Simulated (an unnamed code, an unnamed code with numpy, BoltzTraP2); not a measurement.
# GeF2 (invented, started as CdI2): band edges, effective masses and transport, part 3 of 3

How do electrons and holes move in GeF2 (invented, started as CdI2)? Find the band edges, their curvature and the transport coefficients against doping.

unnamed code; DFT LDA, scalar-relativistic, plane waves, PAW.

So far, gap on the ground-state mesh (eV): step 2 (a first look on a coarse mesh) 1.73; step 3 (rough relaxation) 1.75; step 4 (relaxation) 1.70; step 5 (tight relaxation) 1.70; step 7 (curvature at the band edges) 1.70.

### Step 8. Transport from the interpolated bands

The bands are interpolated by star functions and summed on a fine mesh. With rigid bands and one relaxation time τ, the Seebeck coefficient is free of τ and the conductivities scale with it.

This step: DFT LDA, scalar-relativistic, plane waves, PAW (unnamed code with numpy post-processing).

Numbers from this step:

```
hole density-of-states mass at 300 K     : 3 m_e, all valleys
electron density-of-states mass at 300 K : 0.858 m_e, all valleys; rough where light
gap used                                 : 1.695 eV
```

Rigid bands, constant relaxation time; rows that the mesh does not resolve are left out; y agrees with x. Transport, by row, the first 40 of 48 rows:

| T (K) | doping (cm^-3, + holes) | mu - E_VBM (eV) | S x (uV/K) | S z (uV/K) | sigma/tau x (1/(Ω m s)) | sigma/tau z (1/(Ω m s)) | kappa_e/tau x (W/(m K s)) | kappa_e/tau z (W/(m K s)) | S² sigma/tau x (W/(m K² s)) | S² sigma/tau z (W/(m K² s)) | R_H, B along z (cm³/C) | Lorenz number (1e-8 V²/K²) | conductivity mass (m_e) | minority/majority carriers | mean S with tau ~ 1/DOS (uV/K) |
| --- | --- | --- | --- | --- | --- | --- | --- | --- | --- | --- | --- | --- | --- | --- | --- |
| 300 | -1.00e21 | 2.086 | -26.8 | -28.4 | 2.14e19 | 4.65e19 | 1.55e14 | 3.37e14 | 1.54e10 | 3.76e10 | -0.00616 | 2.41 | 0.946 | 1.20e-36 | -13.4 |
| 300 | -3.00e20 | 1.877 | -57.3 | -58.3 | 7.13e18 | 1.50e19 | 4.91e13 | 1.04e14 | 2.34e10 | 5.09e10 | -0.0207 | 2.3 | 0.867 | 1.30e-32 | -36 |
| 300 | -1.00e20 | 1.778 | -109.3 | -109.6 | 2.47e18 | 5.16e18 | 1.56e13 | 3.28e13 | 2.95e10 | 6.20e10 | -0.0624 | 2.12 | 0.837 | 1.70e-30 | -76.7 |
| 300 | -3.00e19 | 1.719 | -191.1 | -191.7 | 7.52e17 | 1.57e18 | 4.42e12 | 9.20e12 | 2.75e10 | 5.77e10 | -0.208 | 1.96 | 0.825 | 5.80e-29 | -148.7 |
| 300 | -1.00e19 | 1.682 | -278.2 | -279.2 | 2.52e17 | 5.25e17 | 1.43e12 | 2.97e12 | 1.95e10 | 4.09e10 | -0.623 | 1.89 | 0.821 | 7.30e-28 | -231.4 |
| 300 | -3.00e18 | 1.648 | -379.2 | -380.4 | 7.59e16 | 1.58e17 | 4.23e11 | 8.79e11 | 1.09e10 | 2.28e10 | -2.08 | 1.86 | 0.82 | 9.10e-27 | -330.6 |
| 300 | -1.00e18 | 1.618 | -473.1 | -474.3 | 2.53e16 | 5.26e16 | 1.41e11 | 2.92e11 | 5.67e9 | 1.18e10 | -6.23 | 1.85 | 0.819 | 8.50e-26 | -423.9 |
| 300 | -1.00e17 | 1.558 | -671.2 | -672.4 | 2.53e15 | 5.26e15 | 1.40e10 | 2.91e10 | 1.14e9 | 2.38e9 | -62.3 | 1.85 | 0.819 | 8.70e-24 | -621.7 |
| 300 | 1.00e17 | 0.1855 | 836.2 | 819.1 | 2.34e15 | 4.74e14 | 1.35e10 | 2.18e9 | 1.64e9 | 3.18e8 | 61.5 | 1.88 | 1.64 | 8.70e-24 | 775.3 |
| 300 | 1.00e18 | 0.1259 | 637.9 | 620.7 | 2.34e16 | 4.74e15 | 1.35e11 | 2.18e10 | 9.52e9 | 1.82e9 | 6.15 | 1.88 | 1.64 | 8.70e-26 | 577 |
| 300 | 3.00e18 | 0.0974 | 543.4 | 526.2 | 7.02e16 | 1.42e16 | 4.04e11 | 6.54e10 | 2.07e10 | 3.93e9 | 2.05 | 1.88 | 1.64 | 9.60e-27 | 482.5 |
| 300 | 1.00e19 | 0.0658 | 440.1 | 422.9 | 2.34e17 | 4.72e16 | 1.35e12 | 2.18e11 | 4.53e10 | 8.44e9 | 0.615 | 1.89 | 1.64 | 8.50e-28 | 379.4 |
| 300 | 3.00e19 | 0.0361 | 347 | 329.5 | 6.99e17 | 1.40e17 | 4.06e12 | 6.53e11 | 8.42e10 | 1.52e10 | 0.205 | 1.9 | 1.65 | 8.90e-29 | 286.7 |
| 300 | 1.00e20 | 6.00e-4 | 248.3 | 229.9 | 2.31e18 | 4.56e17 | 1.37e13 | 2.16e12 | 1.42e11 | 2.41e10 | 0.0613 | 1.94 | 1.67 | 6.80e-30 | 189.2 |
| 300 | 3.00e20 | -0.0395 | 166.7 | 145.5 | 6.73e18 | 1.27e18 | 4.19e13 | 6.25e12 | 1.87e11 | 2.69e10 | 0.0203 | 2.04 | 1.72 | 4.80e-31 | 109.8 |
| 300 | 1.00e21 | -0.1038 | 98.5 | 66.8 | 2.06e19 | 3.31e18 | 1.40e14 | 1.71e13 | 2.00e11 | 1.48e10 | 0.00591 | 2.22 | 1.9 | 1.20e-32 | 42 |
| 600 | -1.00e21 | 2.08 | -53 | -55.8 | 2.12e19 | 4.62e19 | 2.93e14 | 6.47e14 | 5.95e10 | 1.44e11 | -0.00616 | 2.32 | 0.954 | 1.50e-18 | -28.4 |
| 600 | -3.00e20 | 1.864 | -107 | -108.8 | 6.99e18 | 1.48e19 | 8.83e13 | 1.89e14 | 8.01e10 | 1.75e11 | -0.0207 | 2.12 | 0.881 | 3.20e-16 | -72.8 |
| 600 | -1.00e20 | 1.753 | -180 | -181.3 | 2.41e18 | 5.06e18 | 2.82e13 | 6.00e13 | 7.81e10 | 1.66e11 | -0.0624 | 1.96 | 0.856 | 8.30e-15 | -137.8 |
| 600 | -3.00e19 | 1.67 | -274.8 | -276 | 7.32e17 | 1.53e18 | 8.20e12 | 1.74e13 | 5.52e10 | 1.17e11 | -0.208 | 1.88 | 0.846 | 1.40e-13 | -227.9 |
| 600 | -1.00e19 | 1.607 | -366.7 | -367.9 | 2.45e17 | 5.13e17 | 2.71e12 | 5.74e12 | 3.29e10 | 6.94e10 | -0.624 | 1.85 | 0.843 | 1.40e-12 | -318.1 |
| 600 | -3.00e18 | 1.543 | -469.4 | -470.6 | 7.35e16 | 1.54e17 | 8.09e11 | 1.71e12 | 1.62e10 | 3.41e10 | -2.08 | 1.84 | 0.842 | 1.60e-11 | -420.3 |
| 600 | -1.00e18 | 1.486 | -563.8 | -565 | 2.45e16 | 5.13e16 | 2.69e11 | 5.71e11 | 7.80e9 | 1.64e10 | -6.24 | 1.84 | 0.842 | 1.50e-10 | -514.5 |
| 600 | -1.00e17 | 1.366 | -762.1 | -763.3 | 2.45e15 | 5.13e15 | 2.69e10 | 5.71e10 | 1.42e9 | 2.99e9 | -62.4 | 1.84 | 0.842 | 1.50e-8 | -712.7 |
| 600 | 1.00e17 | 0.4342 | 947 | 898 | 2.03e15 | 3.19e14 | 2.41e10 | 2.10e9 | 1.82e9 | 2.57e8 | 59.3 | 1.92 | 1.93 | 1.50e-8 | 867.3 |
| 600 | 1.00e18 | 0.3152 | 748.6 | 699.6 | 2.03e16 | 3.19e15 | 2.41e11 | 2.10e10 | 1.14e10 | 1.56e9 | 5.93 | 1.92 | 1.93 | 1.50e-10 | 668.9 |
| 600 | 3.00e18 | 0.2583 | 653.9 | 605 | 6.08e16 | 9.56e15 | 7.22e11 | 6.29e10 | 2.60e10 | 3.50e9 | 1.98 | 1.92 | 1.93 | 1.60e-11 | 574.3 |
| 600 | 1.00e19 | 0.1958 | 550.4 | 501.3 | 2.02e17 | 3.18e16 | 2.41e12 | 2.09e11 | 6.13e10 | 7.99e9 | 0.593 | 1.92 | 1.94 | 1.50e-12 | 470.7 |
| 600 | 3.00e19 | 0.1383 | 456.3 | 407 | 6.06e17 | 9.48e16 | 7.22e12 | 6.26e11 | 1.26e11 | 1.57e10 | 0.197 | 1.92 | 1.94 | 1.60e-13 | 376.6 |
| 600 | 1.00e20 | 0.0737 | 354.7 | 304.3 | 2.01e18 | 3.09e17 | 2.40e13 | 2.06e12 | 2.52e11 | 2.86e10 | 0.059 | 1.93 | 1.96 | 1.40e-14 | 274.9 |
| 600 | 3.00e20 | 0.0105 | 265.6 | 212.4 | 5.90e18 | 8.70e17 | 7.15e13 | 5.98e12 | 4.16e11 | 3.93e10 | 0.0195 | 1.96 | 2 | 1.40e-15 | 185.8 |
| 600 | 1.00e21 | -0.0713 | 178.9 | 117 | 1.85e19 | 2.35e18 | 2.30e14 | 1.79e13 | 5.93e11 | 3.22e10 | 0.00562 | 2.02 | 2.15 | 8.40e-17 | 99.2 |
| 900 | -1.00e21 | 2.068 | -77.7 | -82.2 | 2.08e19 | 4.58e19 | 4.10e14 | 9.27e14 | 1.26e11 | 3.09e11 | -0.00615 | 2.22 | 0.966 | 2.50e-12 | -44.3 |
| 900 | -3.00e20 | 1.842 | -146.4 | -149.4 | 6.82e18 | 1.46e19 | 1.22e14 | 2.68e14 | 1.46e11 | 3.25e11 | -0.0207 | 2.02 | 0.9 | 1.60e-10 | -105 |
| 900 | -1.00e20 | 1.712 | -227.8 | -230.3 | 2.34e18 | 4.95e18 | 3.96e13 | 8.63e13 | 1.21e11 | 2.63e11 | -0.0624 | 1.91 | 0.878 | 2.50e-9 | -181.3 |
| 900 | -3.00e19 | 1.603 | -326.3 | -328.7 | 7.09e17 | 1.50e18 | 1.17e13 | 2.54e13 | 7.55e10 | 1.62e11 | -0.208 | 1.86 | 0.87 | 3.50e-8 | -277.4 |
| 900 | -1.00e19 | 1.512 | -419.5 | -421.8 | 2.37e17 | 5.00e17 | 3.88e12 | 8.43e12 | 4.17e10 | 8.90e10 | -0.624 | 1.85 | 0.867 | 3.30e-7 | -369.7 |
| 900 | -3.00e18 | 1.417 | -522.7 | -525 | 7.12e16 | 1.50e17 | 1.16e12 | 2.52e12 | 1.95e10 | 4.14e10 | -2.08 | 1.84 | 0.867 | 3.80e-6 | -472.6 |
| 900 | -1.00e18 | 1.332 | -617.1 | -619.5 | 2.37e16 | 5.01e16 | 3.90e11 | 8.41e11 | 9.04e9 | 1.92e10 | -6.24 | 1.85 | 0.866 | 3.40e-5 | -567 |
| 900 | -1.00e17 | 1.153 | -809.5 | -817.3 | 2.39e15 | 5.03e15 | 6.78e10 | 8.76e10 | 1.57e9 | 3.36e9 | -61.8 | 2.53 | 0.865 | 0.0034 | -764.7 |

Mean of the diagonal. Table of Seebeck coefficient by p-type doping:

| p-type doping (cm^-3) | 300 K (μV/K) | 600 K (μV/K) | 900 K (μV/K) |
| --- | --- | --- | --- |
| 1.0e17 | 830 | 931 | 929 |
| 1.0e18 | 632 | 732 | 794 |
| 3.0e18 | 538 | 638 | 700 |
| 1.0e19 | 434 | 534 | 596 |
| 3.0e19 | 341 | 440 | 502 |
| 1.0e20 | 242 | 338 | 399 |
| 3.0e20 | 160 | 248 | 306 |
| 1.0e21 | 87.9 | 158 | 211 |

The density of states has structure finer than the step of the table below, so its rows give means over 0.2 eV, whole bins alone (the curve runs from -1.5 to 3.18 eV). Peaks (eV: height): -0.38: 3.45.

Density of states against energy, zero at the valence-band maximum; means over each step:

| energy (eV) | density of states (states/eV/cell) |
| --- | --- |
| -1.4 | 0.675 |
| -1.2 | 0.742 |
| -1.0 | 0.841 |
| -0.8 | 1.03 |
| -0.6 | 1.42 |
| -0.4 | 2.57 |
| -0.2 | 1.41 |
| 0.0 | 0.166 |
| 0.2 | 0 |
| 0.4 | 0 |
| 0.6 | 0 |
| 0.8 | 0 |
| 1.0 | 0 |
| 1.2 | 0 |
| 1.4 | 0 |
| 1.6 | 6.5e-4 |
| 1.8 | 0.0720 |
| 2.0 | 0.144 |
| 2.2 | 0.212 |
| 2.4 | 0.286 |
| 2.6 | 0.384 |
| 2.8 | 0.537 |
| 3.0 | 0.820 |

Settings: bands on 15×15×12 points, 1635 star functions (5 a point), sums on 81×81×63; no shift of the gap.

The thermal density-of-states mass of electrons, 0.86 mₑ, agrees with 0.87 mₑ from the curvature and the valley count.

### Step 9. BoltzTraP2

A public code on the same bands checks the own sums.

This step: DFT LDA, scalar-relativistic, plane waves, PAW; rigid bands, constant relaxation time (BoltzTraP2 26.3.1).

Command:

```bash
$ btp2 -vv -n 2 interpolate -m 8 -e -0.1 -E 0.1 boltztrap.boltztrap
$ btp2 -vv -n 2 integrate interpolation.bt2 250:800:250
```

Numbers of over 12 decimals in the logs are rounded to 6 here.

The program printed:

```text
[... loader messages cut ...]
INFO    │ successfully loaded a VASP calculation
INFO    │ Fermi energy: 0.214684
INFO    │ Number of independent second-order linear response tensors: 2
INFO    │ Nvalence (before BANDANA) = 28.0
INFO    │ BANDANA output
INFO    │ 13 0.083141 0.183535 True
INFO    │ 14 0.245832 0.390205 True
INFO    │ Nvalence (after BANDANA chops off low and high lying bands) = 2.0
INFO    │ there are 284 irreducible k points in the input
INFO    │ 2272 irreducible k points have been requested
INFO    │ 12 unique rotations
INFO    │ 27264 total k points in the sphere
INFO    │ 2425 irreducible k points have been generated
INFO    │ the interpolation took 0.407 s
INFO    │ about to save the results to <dir>
INFO    │ saving the results took 0.053 s
INFO    │ successfully loaded a BT2 calculation
INFO    │ Fermi energy: 0.214684
INFO    │ sucessfully loaded interpolation.bt2
INFO    │ rebuilding the bands took 0.201 s
INFO    │ computing the DOS took 0.0797 s
INFO    │ smoothing the DOS took 0.000772 s
INFO    │ Temperatures: [250. 500. 750.]
INFO    │ Fermi level from DFT: 0.214684
INFO    │ Refined Fermi level: 0.214808
INFO    │ Intrinsic chemical potential for each T: [0.21480793 0.21480793 0.21480793]
INFO    │ Chemical potentials: [0.10447175 0.10486722 0.10526269 0.10565816 0.10605363 0.1064491
INFO    │  ...
INFO    │ computing the FD moments took 0.227 s
INFO    │ trace output file: interpolation.trace
INFO    │ conductivity/seebeck output file: interpolation.condtens
INFO    │ Hall coefficient output file: interpolation.halltens
INFO    │ JSON output file: interpolation.btj
```

It took 5.1 s on 2 threads of Arm Neoverse V1, shared host; peak memory 0.36 GiB; 5.2 s of CPU time.

Resolved: 1.6 or more steps of the interpolation mesh to the thermal or Fermi wavevector, and some 400 points in the thermal shell; interpolated between the rows of .condtens and .halltens to the stated doping; y agrees with x. Transport, by row:

| T (K) | doping (cm^-3, + holes) | mu - E_VBM (eV) | S x (uV/K) | S z (uV/K) | sigma/tau x (1/(Ω m s)) | sigma/tau z (1/(Ω m s)) | kappa_e/tau x (W/(m K s)) | kappa_e/tau z (W/(m K s)) | R_H xyz, B along z (cm³/C) | resolved by the mesh |
| --- | --- | --- | --- | --- | --- | --- | --- | --- | --- | --- |
| 250 | -1.00e21 | 2.086 | -19.5 | -14.1 | 2.16e19 | 4.69e19 | 1.29e14 | 2.79e14 | -0.00615 | no |
| 250 | -3.00e20 | 1.878 | -49.2 | -54.6 | 7.27e18 | 1.49e19 | 4.13e13 | 8.92e13 | -0.0203 | no |
| 250 | -1.00e20 | 1.781 | -90.4 | -95.6 | 2.44e18 | 5.02e18 | 1.35e13 | 2.86e13 | -0.0635 | no |
| 250 | -3.00e19 | 1.724 | -168.9 | -165.3 | 7.72e17 | 1.65e18 | 3.67e12 | 7.64e12 | -0.204 | no |
| 250 | -1.00e19 | 1.692 | -255.1 | -256.1 | 2.64e17 | 5.58e17 | 1.18e12 | 2.39e12 | -0.6 | no |
| 250 | -1.00e18 | 1.638 | -449.9 | -450.7 | 2.67e16 | 5.62e16 | 1.15e11 | 2.39e11 | -5.94 | no |
| 250 | 1.00e18 | 0.0994 | 610.9 | 597.4 | 2.33e16 | 4.92e15 | 1.14e11 | 2.06e10 | 6.34 | yes |
| 250 | 1.00e19 | 0.049 | 413.6 | 400 | 2.32e17 | 4.90e16 | 1.15e12 | 2.05e11 | 0.633 | yes |
| 250 | 3.00e19 | 0.0238 | 321.1 | 307.4 | 6.97e17 | 1.46e17 | 3.46e12 | 6.14e11 | 0.21 | yes |
| 250 | 1.00e20 | -0.0075 | 224.5 | 209.7 | 2.31e18 | 4.76e17 | 1.17e13 | 2.02e12 | 0.0624 | yes |
| 250 | 3.00e20 | -0.0446 | 146.7 | 127.9 | 6.80e18 | 1.33e18 | 3.59e13 | 5.96e12 | 0.0204 | no |
| 250 | 1.00e21 | -0.107 | 82.5 | 57.3 | 2.11e19 | 3.45e18 | 1.20e14 | 1.64e13 | 0.00587 | yes |
| 500 | -1.00e21 | 2.082 | -43.7 | -45.1 | 2.13e19 | 4.64e19 | 2.49e14 | 5.49e14 | -0.00616 | yes |
| 500 | -3.00e20 | 1.87 | -92.1 | -94.1 | 7.07e18 | 1.49e19 | 7.56e13 | 1.62e14 | -0.0207 | yes |
| 500 | -1.00e20 | 1.764 | -159.8 | -160.5 | 2.42e18 | 5.08e18 | 2.44e13 | 5.18e13 | -0.0628 | no |
| 500 | -3.00e19 | 1.689 | -251 | -250.9 | 7.40e17 | 1.56e18 | 7.03e12 | 1.50e13 | -0.208 | yes |
| 500 | -1.00e19 | 1.635 | -341.9 | -341.8 | 2.49e17 | 5.25e17 | 2.31e12 | 4.91e12 | -0.62 | yes |
| 500 | -1.00e18 | 1.533 | -538.7 | -538.5 | 2.50e16 | 5.27e16 | 2.28e11 | 4.85e11 | -6.18 | yes |
| 500 | 1.00e18 | 0.2484 | 718.4 | 678.5 | 2.12e16 | 3.67e15 | 2.10e11 | 2.18e10 | 6.05 | yes |
| 500 | 1.00e19 | 0.1488 | 520.4 | 480.3 | 2.12e17 | 3.66e16 | 2.11e12 | 2.18e11 | 0.605 | yes |
| 500 | 3.00e19 | 0.1006 | 426.5 | 386.1 | 6.34e17 | 1.09e17 | 6.34e12 | 6.51e11 | 0.201 | yes |
| 500 | 1.00e20 | 0.0458 | 325.5 | 283.9 | 2.10e18 | 3.55e17 | 2.11e13 | 2.14e12 | 0.0601 | yes |
| 500 | 3.00e20 | -0.0093 | 237.9 | 193.2 | 6.18e18 | 9.97e17 | 6.32e13 | 6.14e12 | 0.0198 | yes |
| 500 | 1.00e21 | -0.0843 | 155.1 | 100.4 | 1.93e19 | 2.65e18 | 2.06e14 | 1.75e13 | 0.00573 | yes |
| 750 | -1.00e21 | 2.075 | -65.2 | -68.9 | 2.10e19 | 4.60e19 | 3.53e14 | 7.91e14 | -0.00616 | yes |
| 750 | -3.00e20 | 1.855 | -128.1 | -130.5 | 6.92e18 | 1.47e19 | 1.05e14 | 2.29e14 | -0.0207 | yes |
| 750 | -1.00e20 | 1.735 | -206.1 | -207.7 | 2.37e18 | 5.01e18 | 3.41e13 | 7.37e13 | -0.0625 | yes |
| 750 | -3.00e19 | 1.639 | -302.7 | -304 | 7.21e17 | 1.52e18 | 1.00e13 | 2.17e13 | -0.208 | yes |
| 750 | -1.00e19 | 1.562 | -395.3 | -396.4 | 2.41e17 | 5.09e17 | 3.32e12 | 7.18e12 | -0.623 | yes |
| 750 | -1.00e18 | 1.411 | -592.7 | -593.8 | 2.42e16 | 5.10e16 | 3.31e11 | 7.14e11 | -6.23 | yes |
| 750 | 1.00e18 | 0.422 | 786.2 | 726.6 | 1.88e16 | 2.57e15 | 2.67e11 | 2.09e10 | 5.69 | yes |
| 750 | 1.00e19 | 0.2729 | 588.1 | 528.3 | 1.88e17 | 2.56e16 | 2.68e12 | 2.09e11 | 0.569 | yes |
| 750 | 3.00e19 | 0.2014 | 493.8 | 433.9 | 5.63e17 | 7.65e16 | 8.04e12 | 6.27e11 | 0.189 | yes |
| 750 | 1.00e20 | 0.1218 | 391.5 | 330.9 | 1.87e18 | 2.50e17 | 2.67e13 | 2.07e12 | 0.0565 | yes |
| 750 | 3.00e20 | 0.0457 | 300.7 | 238.4 | 5.51e18 | 7.10e17 | 7.93e13 | 6.10e12 | 0.0186 | yes |
| 750 | 1.00e21 | -0.048 | 208.7 | 141.9 | 1.75e19 | 1.97e18 | 2.54e14 | 1.92e13 | 0.00533 | yes |

### Step 10. Transport again, with the gap or the interpolation changed

Another number of star functions tests whether the interpolation has settled.

This step: DFT LDA, scalar-relativistic, plane waves, PAW (unnamed code with numpy post-processing).

Numbers from this step:

| Item | Value |
| --- | --- |
| hole density-of-states mass at 300 K | 3.01 m_e, all valleys |
| electron density-of-states mass at 300 K | 0.853 m_e, all valleys; rough where light |

Mean of the diagonal. Table of Seebeck coefficient by n-type doping:

| n-type doping (cm^-3) | 300 K (μV/K) | 600 K (μV/K) | 900 K (μV/K) |
| --- | --- | --- | --- |
| 1.0e17 | -671 | -763 | -813 |
| 1.0e18 | -473 | -564 | -618 |
| 3.0e18 | -379 | -470 | -524 |
| 1.0e19 | -278 | -367 | -421 |
| 3.0e19 | -191 | -276 | -328 |
| 1.0e20 | - | -181 | -229 |
| 3.0e20 | -58.5 | -108 | -148 |
| 1.0e21 | -27.8 | -53.7 | -79 |

Mean of the diagonal. The Seebeck coefficient by p-type doping:

| p-type doping (cm^-3) | 300 K (μV/K) | 600 K (μV/K) | 900 K (μV/K) |
| --- | --- | --- | --- |
| 1.0e17 | 831 | 931 | 929 |
| 1.0e18 | 632 | 732 | 794 |
| 3.0e18 | 538 | 638 | 700 |
| 1.0e19 | 434 | 534 | 596 |
| 3.0e19 | 341 | 440 | 502 |
| 1.0e20 | 242 | 338 | 399 |
| 3.0e20 | 160 | 248 | 306 |
| 1.0e21 | 87.8 | 158 | 211 |

Settings: bands on 15×15×12 points, 349 star functions (1 a point), sums on 48×48×40; no shift of the gap.

For p-type 1e18 cm⁻³ at 900 K the Seebeck coefficient goes from 794 to 794 µV/K.

### Step 11. What came out

```yaml
gap: 1.695 eV, indirect
valence_band_maximum: H
conduction_band_minimum: A
electron_masses_m: 0.528, 1.11, 1.11
hole_masses_m: 1.08, 1.08, 4.55
hole_valleys: 2
seebeck_coefficient_at_300_k_n_type_1e19_cm_minus3_x_y_z: -278, -278, -279 µV/K
seebeck_coefficient_at_300_k_p_type_1e19_cm_minus3_x_y_z: 440, 440, 423 µV/K
```

What this shows: GeF2 (invented, started as CdI2) has an indirect gap of 1.70 eV at this level, from H to A, with conductivity masses of 0.81 mₑ (from the curvature) for electrons and 1.4 mₑ for holes. The conduction valley is anisotropic: its heaviest mass is 2.1 times its lightest. At 1e20 cm⁻³ and 300 K the power factor over τ is larger for holes, by a factor of 2.5; equal relaxation times are assumed, which favours heavy bands. Between 1e17 and 1e18 cm⁻³ the Seebeck coefficient of holes falls by 198 µV/K, the (k/e) ln 10 = 198 µV/K a decade of a non-degenerate gas. Semilocal functionals usually give gaps that are too small, and light masses that are too light along with them. Spin–orbit coupling is left out, which can shift and split bands of the heavier elements. The structure was built on a prototype and is not known to exist; its stability against other structures was not tested. A zone-centre mode is imaginary: this structure is unstable and would distort. Heavy hole masses rest on level differences of a few meV, which the changing plane-wave count disturbs at this cutoff; they can be off by a quarter.

[Launcher and loader lines and one remark on files are left out of these logs.]

[Logs are printed without paths, hosts, clocks, repeated set-up lines and the standing remarks that a program may print on its own settings, such as how far it seeks lower states.]

[Hosts, paths, dates, database ids (printed as entryN), source tags and the programs' standing remarks are cut or masked in the printed files.]
